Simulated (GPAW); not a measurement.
# How all numerical settings together moves the magnetism of 1 ML Fe on Pt(001), 1 substrate layers

Wanted: the cheapest choice of all numerical settings together that holds the magnetic results of 1 ML Fe on Pt(001), 1 substrate layers.

Main program and level: GPAW 26.7.0; revPBE; plane waves with GPAW's PAW setups, scalar-relativistic.

### 1. The structure

The cell holds 2 atoms: 1 Pt and 1 Fe. Cell: a = 2.773 Å, b = 2.773 Å, c = 15.777 Å, α = 90.0°, β = 90.0°, γ = 90.0°. pseudomorphic film on the substrate's lattice, hard-sphere layer spacings, unrelaxed, 14 A of vacuum. Vacuum lies along c.

### 2. Rung 1 (280 eV, mesh 4×4×1), start ferro +

Several settings change at once from rung to rung, from a quick look to a careful run; the headings and inputs name them.

The input, order1.py:

```python
import json
import numpy as np
from ase import Atoms
from ase.parallel import paropen, parprint
from gpaw import GPAW

atoms = Atoms(['Pt', 'Fe'],
    cell=[[2.773131, 0.0, 0.0],
         [0.0, 2.773131, 0.0],
         [0.0, 0.0, 15.777409]],
    scaled_positions=[[0.0, 0.0, 0.443672],
         [0.5, 0.5, 0.556328]],
    pbc=True,
    magmoms=[0.0, 2.8])
atoms.calc = GPAW(mode={'name': 'pw', 'ecut': 280},
    xc='revPBE',
    kpts={'size': (4, 4, 1), 'gamma': True},
    occupations={'name': 'fermi-dirac', 'width': 0.2},
    convergence={'density': 1e-05, 'energy': 1e-05},
    maxiter=200,
    eigensolver='davidson',
    symmetry={'tolerance': 1e-4},
    txt='order1.txt')
e = atoms.get_potential_energy(force_consistent=True)
res = {'free_energy': e, 'energy_sigma0': atoms.get_potential_energy(), 'fermi_energy': atoms.calc.get_fermi_level()}
res['moments'] = atoms.get_magnetic_moments().tolist()
res['total'] = atoms.get_magnetic_moment()
parprint('site moments (muB):', np.round(res['moments'], 3))
parprint(f"total moment: {res['total']:.3f} muB")
parprint(f'free energy: {e:.6f} eV')
atoms.calc.write('order1.gpw')
with paropen('results.json', 'w') as f:
    json.dump(res, f)
```

Started as:

```sh
$ OMP_NUM_THREADS=1 mpirun -n 2 gpaw python order1.py > order1.log
```

Numbers of over 12 decimals in the logs are rounded to 6 here.

Log:

```text
site moments (muB): [0.344 3.024]
total moment: 3.551 muB
free energy: -12.732527 eV

--- order1.txt ---
Input parameters:
  mode=PW(ecut=280),
  convergence={'density': 1e-05, 'energy': 1e-05},
  eigensolver=Davidson(niter=2),
  kpts=MonkhorstPack(size=(4, 4, 1), gamma=True),
  maxiter=200,
  occupations=Occupations(name='fermi-dirac', width=0.2),
  symmetry=Symmetry(tolerance=0.0001),
  xc=XC(name='revPBE')

Diagonalizing LCAO Hamiltonian
Converting LCAO to pw mode
   .------.
  /|      |
 * |      |
 | |      |
 | |      |
 | |      |
 | |      |
 | |      |
 | |      |
 | | Fe   |
 | |      |
 | |      |
 | |      |
 Pt|      |
 | |      |
 | |      |
 | |      |
 | |      |
 | |      |
 | .------.
 |/      /
 *------*

Atoms  # Å, Bohr magnetons
|   | symbol |        x |        y |        z |    initial magnetic moments |
|---|--------|----------|----------|----------|-----------------------------|
| 0 |     Pt | 0.000000 | 0.000000 | 6.999995 | ( 0.0000,  0.0000,  0.0000) |
| 1 |     Fe | 1.386565 | 1.386565 | 8.777414 | ( 0.0000,  0.0000,  2.8000) |

Unit cell  # Å
| periodic |        x |        y |         z |   lengths |    angles |
|----------|----------|----------|-----------|-----------|-----------|
|      yes | 2.773131 | 0.000000 |  0.000000 |  2.773131 | 90.000000 |
|      yes | 0.000000 | 2.773131 |  0.000000 |  2.773131 | 90.000000 |
|      yes | 0.000000 | 0.000000 | 15.777409 | 15.777409 | 90.000000 |

Number of symmetries: 8

BZ-sampling:
  Number of BZ points: 16
  Number of IBZ points: 6

  Monkhorst-Pack size: [4, 4, 1]
  Monkhorst-Pack shift: [0.125, 0.125, 0.0]

Plane wave coefficients: 1304
Cutoff: 280.0 eV

Spin-components: 2 (collinear spins)
Bands:           21
Projectors:      12
Spin-degeneracy: 1
Datatype:        complex128

Parallelization:
  kpt:    2
  domain: 1
  band:   1

Density:
  Valence electrons: 24.0
  Components: 2
  Grid points: [12 12 63]
  Charge: 0.0  # |e|

Potential:
  Grid points: [12 12 63]

[... setups left out ...]
Reference energy: -535008.897575  # eV

eigensolver:
  Davidson
  Converge bands: occupied
  niter=2

density mixing:
  MSR1-Mixer
  Pratt-step length: 0.05
  Maximum mixing coefficient: 0.75
  Old densities: 10
  SVD Regularization: 0.005
  Good broyden scale: 1.0
  Trust region scale: 1.0
  Backstep threshold: 4.0
  History deletion threshold: 6.0
  Fourier metric: weight=20.0, sigma=0.015

occupation numbers:
  Fermi-Dirac:
    width: 0.2000  # eV

poisson solver:
  ecut: 2240.0  # eV

xc functional:
  name: revPBE with 2 nearest neighbor stencil

convergence criteria:
- Maximum integral of absolute [dens]ity change: 1e-05 electrons / valence electron
- Maximum [total energy] change in last 3 cyles: 1e-05 eV / valence electron
- Maximum integral of absolute [eigenst]ate change: 4e-08 eV^2 / valence electron
maximum number of iterations: 200

SCF iterations
|iter     |      energy | eigst |  dens |  magmom |
|---------|-------------|-------|-------|---------|
|iter:   1|       0s |  -15.215660 | -0.06 |       |  +2.8029|
|iter:   2|       0s |  -13.135270 | -0.97 | -0.59 |  +2.7373|
|iter:   3|       1s |  -12.715488 | -2.09 | -0.94 |  +2.7690|
|iter:   4|       1s |  -12.604042 | -1.72 | -1.06 |  +2.8637|
|iter:   5|       1s |  -12.467871 | -1.86 | -1.10 |  +2.9824|
|iter:   6|       1s |  -12.490427 | -2.26 | -1.32 |  +3.0895|
|iter:   7|       2s |  -12.515594 | -3.12 | -1.42 |  +3.2072|
|iter:   8|       2s |  -12.544280 | -2.93 | -1.56 |  +3.3730|
|iter:   9|       2s |  -12.567992 | -2.94 | -1.86 |  +3.5365|
|iter:  10|       2s |  -12.569788 | -3.86 | -2.31 |  +3.5307|
|iter:  11|       2s |  -12.570767 | -4.43 | -2.37 |  +3.5300|
|iter:  12|       3s |  -12.573803 | -3.58 | -2.44 |  +3.5488|
|iter:  13|       3s |  -12.571691 | -4.14 | -2.11 |  +3.5544|
|iter:  14|       3s |  -12.571661 | -5.23 | -3.03 |  +3.5518|
|iter:  15|       3s |  -12.571795c| -5.98 | -3.41 |  +3.5515|
|iter:  16|       4s |  -12.571849c| -6.54 | -3.73 |  +3.5510|
|iter:  17|       4s |  -12.571868c| -6.91 | -3.90 |  +3.5510|
|iter:  18|       4s |  -12.571897c| -7.19 | -4.29 |  +3.5508|
|iter:  19|       4s |  -12.571898c| -7.59c| -4.81 |  +3.5507|
|iter:  20|       4s |  -12.571897c| -7.91c| -5.03c|  +3.5507|

Converged in 20 steps
Energy contributions relative to reference atoms: (reference = -535008.897575)

Energy contributions:
  Kinetic:          -4.094798
  Coulomb:           1.933669
  Zero:              0.493174
  External:          0.000000
  Xc:              -10.743313
  Entropy:          -0.321260
  Spinorbit:         0.000000
  ----------------------------
  Free energy:     -12.732527
  Extrapolated:    -12.571897

dipole moment: (-9.474569, -9.474569, 0.040017)  # |e|*Ang

Total magnetic moment: (0.000000, 0.000000, 3.550670)

Local magnetic moments
|        x |        y |        z |
|----------|----------|----------|
| 0.000000 | 0.000000 | 0.343964 |  # Pt   0
| 0.000000 | 0.000000 | 3.024457 |  # Fe   1

Fermi level: -0.986
Eigenvalues  # (at kpt = [0.000, 0.000, 0.000])
| band index |      eig [eV] | occ [0-1] |      eig [eV] | occ [0-1] |
|------------|---------------|-----------|---------------|-----------|
|          0 |       -53.558 |     1.000 |       -53.329 |     1.000 |
|        ... |               |           |               |           |
|          5 |        -6.312 |     1.000 |        -5.741 |     1.000 |
|          6 |        -4.112 |     1.000 |        -2.626 |     1.000 |
|          7 |        -3.838 |     1.000 |        -2.626 |     1.000 |
|          8 |        -3.838 |     1.000 |        -2.178 |     0.997 |
|          9 |        -3.441 |     1.000 |        -2.080 |     0.996 |
|         10 |        -3.142 |     1.000 |        -1.510 |     0.932 |
|         11 |        -2.593 |     1.000 |        -0.719 |     0.208 |
|         12 |        -2.033 |     0.995 |         0.138 |     0.004 |
|         13 |        -2.033 |     0.995 |         0.138 |     0.004 |
|         14 |        -1.554 |     0.945 |         0.762 |     0.000 |
|         15 |         0.444 |     0.001 |         0.862 |     0.000 |
|         16 |         3.305 |     0.000 |         3.406 |     0.000 |
|         17 |         3.618 |     0.000 |         3.766 |     0.000 |
|         18 |         5.469 |     0.000 |         5.596 |     0.000 |
|         19 |         6.525 |     0.000 |         6.721 |     0.000 |
|         20 |         9.553 |     0.000 |         9.706 |     0.000 |

No gap
No difference between direct/indirect transitions
```

It took 6.7 s on 2 MPI ranks of Arm Neoverse V2, shared host; peak memory 0.34 GiB; 13 s of CPU time.

Numbers from this step:

```yaml
magnetization: 3.551 μB
final_state: ferromagnetic
largest_moment: 3.024 μB
```

After 20 cycles the largest moment stands at 3.02 μB.

### 3. Rung 1 (280 eV, mesh 4×2×1), start antiferro q=(0,1/2,0) +-

The second start gives the energy difference between the two end states, the quantity that is followed up the ladder. Its q is in fractions of the reciprocal vectors of the first run's cell.

order2.py is the script of step 2 with these lines changed:

```diff
@@ -6,13 +6,15 @@
 
-atoms = Atoms(['Pt', 'Fe'],
+atoms = Atoms(['Pt', 'Pt', 'Fe', 'Fe'],
     cell=[[2.773131, 0.0, 0.0],
-         [0.0, 2.773131, 0.0],
+         [0.0, 5.546262, 0.0],
          [0.0, 0.0, 15.777409]],
     scaled_positions=[[0.0, 0.0, 0.443672],
-         [0.5, 0.5, 0.556328]],
+         [0.0, 0.5, 0.443672],
+         [0.5, 0.25, 0.556328],
+         [0.5, 0.75, 0.556328]],
     pbc=True,
-    magmoms=[0.0, 2.8])
+    magmoms=[0.0, 0.0, 2.8, -2.8])
 atoms.calc = GPAW(mode={'name': 'pw', 'ecut': 280},
     xc='revPBE',
-    kpts={'size': (4, 4, 1), 'gamma': True},
+    kpts={'size': (4, 2, 1), 'gamma': True},
     occupations={'name': 'fermi-dirac', 'width': 0.2},
@@ -22,3 +24,3 @@
     symmetry={'tolerance': 1e-4},
-    txt='order1.txt')
+    txt='order2.txt')
 e = atoms.get_potential_energy(force_consistent=True)
@@ -30,3 +32,3 @@
 parprint(f'free energy: {e:.6f} eV')
-atoms.calc.write('order1.gpw')
+atoms.calc.write('order2.gpw')
 with paropen('results.json', 'w') as f:
```

Started as:

```sh
$ OMP_NUM_THREADS=1 mpirun -n 2 gpaw python order2.py > order2.log
```

Log:

```text
site moments (muB): [ 0.     0.     2.985 -2.985]
total moment: 0.000 muB
free energy: -25.344143 eV

--- order2.txt ---
Input parameters:
  mode=PW(ecut=280),
  convergence={'density': 1e-05, 'energy': 1e-05},
  eigensolver=Davidson(niter=2),
  kpts=MonkhorstPack(size=(4, 2, 1), gamma=True),
  maxiter=200,
  occupations=Occupations(name='fermi-dirac', width=0.2),
  symmetry=Symmetry(tolerance=0.0001),
  xc=XC(name='revPBE')

Diagonalizing LCAO Hamiltonian
Converting LCAO to pw mode
    .------.
   /|      |
  / |      |
 *  |      |
 |  |      |
 |  |      |
 |  |      |
 |  |      |
 |  |      |
 |  |  Fe  |
 |  |      |
 |  |Fe    |
 | Pt      |
 |  |      |
 Pt |      |
 |  |      |
 |  |      |
 |  |      |
 |  |      |
 |  .------.
 | /      /
 |/      /
 *------*

Atoms  # Å, Bohr magnetons
|   | symbol |        x |        y |        z |    initial magnetic moments |
|---|--------|----------|----------|----------|-----------------------------|
| 0 |     Pt | 0.000000 | 0.000000 | 6.999995 | ( 0.0000,  0.0000,  0.0000) |
| 1 |     Pt | 0.000000 | 2.773131 | 6.999995 | ( 0.0000,  0.0000,  0.0000) |
| 2 |     Fe | 1.386565 | 1.386565 | 8.777414 | ( 0.0000,  0.0000,  2.8000) |
| 3 |     Fe | 1.386565 | 4.159696 | 8.777414 | ( 0.0000,  0.0000, -2.8000) |

Number of symmetries: 2

BZ-sampling:
  Number of BZ points: 8
  Number of IBZ points: 6

  Monkhorst-Pack size: [4, 2, 1]
  Monkhorst-Pack shift: [0.125, 0.25, 0.0]

Plane wave coefficients: 2608
Cutoff: 280.0 eV

Spin-components: 2 (collinear spins)
Bands:           33
Projectors:      24
Spin-degeneracy: 1
Datatype:        complex128

Parallelization:
[...]
|iter:  26|      16s |  -24.974541c| -7.33 | -6.21c|  -0.0000|
|iter:  27|      17s |  -24.974541c| -7.62c| -6.27c|  +0.0000|

Converged in 27 steps
Energy contributions relative to reference atoms: (reference = -1070017.795151)

Energy contributions:
  Kinetic:          -9.764994
  Coulomb:           5.212555
  Zero:              0.992706
  External:          0.000000
  Xc:              -21.045207
  Entropy:          -0.739203
  Spinorbit:         0.000000
  ----------------------------
  Free energy:     -25.344143
  Extrapolated:    -24.974541

dipole moment: (-18.959465, -18.959491, 0.091473)  # |e|*Ang

Total magnetic moment: (0.000000, 0.000000, 0.000000)

Local magnetic moments
|        x |        y |         z |
|----------|----------|-----------|
| 0.000000 | 0.000000 |  0.000000 |  # Pt   0
| 0.000000 | 0.000000 |  0.000000 |  # Pt   1
| 0.000000 | 0.000000 |  2.985116 |  # Fe   2
| 0.000000 | 0.000000 | -2.985116 |  # Fe   3

Fermi level: -0.926
Eigenvalues  # (at kpt = [0.000, 0.000, 0.000])
| band index |      eig [eV] | occ [0-1] |      eig [eV] | occ [0-1] |
|------------|---------------|-----------|---------------|-----------|
|          0 |       -53.666 |     1.000 |       -53.666 |     1.000 |
|        ... |               |           |               |           |
|         17 |        -3.029 |     1.000 |        -3.029 |     1.000 |
|         18 |        -2.481 |     1.000 |        -2.481 |     1.000 |
|         19 |        -2.435 |     0.999 |        -2.435 |     0.999 |
|         20 |        -2.117 |     0.997 |        -2.117 |     0.997 |
[...]
|         29 |         0.485 |     0.001 |         0.485 |     0.001 |
|         30 |         0.670 |     0.000 |         0.670 |     0.000 |
|         31 |         2.771 |     0.000 |         2.771 |     0.000 |
|         32 |         3.122 |     0.000 |         3.122 |     0.000 |

No gap
No difference between direct/indirect transitions
```

Elapsed: 20 s, on 2 MPI ranks; peak memory 0.41 GiB; 40 s of CPU time.

Spin moment in the augmentation sphere by atom:

| atom | spin moment in the augmentation sphere (μB) |
| --- | --- |
| Pt1 | 0.00 |
| Pt2 | 0.00 |
| Fe3 | 2.99 |
| Fe4 | -2.99 |

Read from the output:

```
magnetization : 0 μB
final state   : antiferromagnetic
```

This start lies +60.5 meV a seeded atom from the first; its largest moment is 2.99 μB.

### 4. Rung 2 (380 eV, mesh 6×6×1), start ferro +

order1.py is the script of step 2 with these lines changed:

```diff
@@ -14,6 +14,6 @@
     magmoms=[0.0, 2.8])
-atoms.calc = GPAW(mode={'name': 'pw', 'ecut': 280},
+atoms.calc = GPAW(mode={'name': 'pw', 'ecut': 380},
     xc='revPBE',
-    kpts={'size': (4, 4, 1), 'gamma': True},
-    occupations={'name': 'fermi-dirac', 'width': 0.2},
+    kpts={'size': (6, 6, 1), 'gamma': True},
+    occupations={'name': 'fermi-dirac', 'width': 0.15},
     convergence={'density': 1e-05, 'energy': 1e-05},
```

Started as:

```sh
$ OMP_NUM_THREADS=1 mpirun -n 2 gpaw python order1.py > order1.log
```

Log:

```text
site moments (muB): [0.404 3.098]
total moment: 3.664 muB
free energy: -13.101698 eV

--- order1.txt ---
Input parameters:
  mode=PW(ecut=380),
  convergence={'density': 1e-05, 'energy': 1e-05},
  eigensolver=Davidson(niter=2),
  kpts=MonkhorstPack(size=(6, 6, 1), gamma=True),
  maxiter=200,
  occupations=Occupations(name='fermi-dirac', width=0.15),
  symmetry=Symmetry(tolerance=0.0001),
  xc=XC(name='revPBE')

[...]
|          7 |        -3.824 |     1.000 |        -2.399 |     1.000 |
|          8 |        -3.824 |     1.000 |        -2.077 |     0.999 |
[...]
|         17 |         3.648 |     0.000 |         3.752 |     0.000 |
|         18 |         5.486 |     0.000 |         5.572 |     0.000 |
|         19 |         6.541 |     0.000 |         6.701 |     0.000 |
|         20 |         9.574 |     0.000 |         9.691 |     0.000 |

No gap
No difference between direct/indirect transitions

[key lines of the parts left out:]
Free energy:     -13.101698
Converged in 19 steps
dipole moment: (-9.454650, -9.454650, 0.047116)  # |e|*Ang
Fermi level: -1.027
```

Run time: 10 s. Hardware: 2 MPI ranks; peak memory 0.38 GiB.

Read from the output:

| Quantity | Value |
| --- | --- |
| magnetization | 3.664 μB |
| final state | ferromagnetic |
| largest moment | 3.098 μB |

The largest moment moves by +0.07 μB from rung 1, at 1.5 times its CPU time.

### 5. Rung 2 (380 eV, mesh 6×3×1), start antiferro q=(0,1/2,0) +-

order2.py is the script of step 3 with these lines changed:

```diff
@@ -16,6 +16,6 @@
     magmoms=[0.0, 0.0, 2.8, -2.8])
-atoms.calc = GPAW(mode={'name': 'pw', 'ecut': 280},
+atoms.calc = GPAW(mode={'name': 'pw', 'ecut': 380},
     xc='revPBE',
-    kpts={'size': (4, 2, 1), 'gamma': True},
-    occupations={'name': 'fermi-dirac', 'width': 0.2},
+    kpts={'size': (6, 3, 1), 'gamma': True},
+    occupations={'name': 'fermi-dirac', 'width': 0.15},
     convergence={'density': 1e-05, 'energy': 1e-05},
```

Started as:

```sh
$ OMP_NUM_THREADS=1 mpirun -n 2 gpaw python order2.py > order2.log
```

Log:

```text
site moments (muB): [-0.    -0.     3.055 -3.055]
total moment: 0.000 muB
free energy: -26.030794 eV

--- order2.txt ---
Input parameters:
  mode=PW(ecut=380),
  convergence={'density': 1e-05, 'energy': 1e-05},
  eigensolver=Davidson(niter=2),
  kpts=MonkhorstPack(size=(6, 3, 1), gamma=True),
  maxiter=200,
  occupations=Occupations(name='fermi-dirac', width=0.15),
  symmetry=Symmetry(tolerance=0.0001),
[...]
|         19 |        -2.384 |     1.000 |        -2.384 |     1.000 |
|         20 |        -2.069 |     0.999 |        -2.069 |     0.999 |
[...]
|         29 |         0.439 |     0.000 |         0.439 |     0.000 |
|         30 |         0.717 |     0.000 |         0.717 |     0.000 |
|         31 |         2.732 |     0.000 |         2.732 |     0.000 |
|         32 |         3.275 |     0.000 |         3.275 |     0.000 |

No gap
No difference between direct/indirect transitions

[key lines of the parts left out:]
Free energy:     -26.030794
Converged in 27 steps
dipole moment: (-18.925920, -18.925961, 0.099322)  # |e|*Ang
Fermi level: -0.965
```

Wall time 31 s (2 MPI ranks); peak memory 0.48 GiB; 63 s of CPU time.

This step gave:

| Quantity | Value |
| --- | --- |
| magnetization | 0 μB |
| final state | antiferromagnetic |
| largest moment | 3.055 μB |

This start lies +86.3 meV a seeded atom from the first, a change of +25.8 meV since rung 1; its largest moment is 3.06 μB.

### 6. Rung 3 (500 eV, mesh 8×8×1), start ferro +

order1.py is the script of step 4 with these lines changed:

```diff
@@ -14,6 +14,6 @@
     magmoms=[0.0, 2.8])
-atoms.calc = GPAW(mode={'name': 'pw', 'ecut': 380},
+atoms.calc = GPAW(mode={'name': 'pw', 'ecut': 500},
     xc='revPBE',
-    kpts={'size': (6, 6, 1), 'gamma': True},
-    occupations={'name': 'fermi-dirac', 'width': 0.15},
+    kpts={'size': (8, 8, 1), 'gamma': True},
+    occupations={'name': 'fermi-dirac', 'width': 0.1},
     convergence={'density': 1e-05, 'energy': 1e-05},
```

Started as:

```sh
$ OMP_NUM_THREADS=1 mpirun -n 2 gpaw python order1.py > order1.log
```

Log:

```text
site moments (muB): [0.378 3.091]
total moment: 3.606 muB
free energy: -13.195893 eV

--- order1.txt ---
Input parameters:
  mode=PW(ecut=500),
  convergence={'density': 1e-05, 'energy': 1e-05},
  eigensolver=Davidson(niter=2),
  kpts=MonkhorstPack(size=(8, 8, 1), gamma=True),
  maxiter=200,
  occupations=Occupations(name='fermi-dirac', width=0.1),
  symmetry=Symmetry(tolerance=0.0001),
  xc=XC(name='revPBE')

[...]
|          7 |        -3.807 |     1.000 |        -2.419 |     1.000 |
|          8 |        -3.807 |     1.000 |        -2.088 |     1.000 |
[...]
|         17 |         3.654 |     0.000 |         3.757 |     0.000 |
|         18 |         5.502 |     0.000 |         5.581 |     0.000 |
|         19 |         6.561 |     0.000 |         6.717 |     0.000 |
|         20 |         9.590 |     0.000 |         9.698 |     0.000 |

No gap
No difference between direct/indirect transitions

[key lines of the parts left out:]
Free energy:     -13.195893
Converged in 20 steps
dipole moment: (-9.445760, -9.445760, 0.046061)  # |e|*Ang
Fermi level: -1.045
```

Run time: 18 s. Hardware: 2 MPI ranks; peak memory 0.44 GiB; 35 s of CPU time.

Numbers from this step:

- magnetization: 3.606 μB
- final state: ferromagnetic
- largest moment: 3.091 μB

The largest moment moves by -0.01 μB from rung 2, at 1.7 times its CPU time.

(Part 1 of 2 ends here.)

[Logs and program files are shortened in this print: banners, set-up blocks, solver, clock and traceback lines can be left out without a mark of their own.]

[Logs are printed without paths, hosts, clocks, repeated set-up lines and the standing remarks that a program may print on its own settings, such as how far it seeks lower states.]

[Hosts, paths, dates, database ids (printed as entryN), source tags and the programs' standing remarks are cut or masked in the printed files.]

[Where a cell is said to come from a database of computed structures, the database is the Materials Project.]
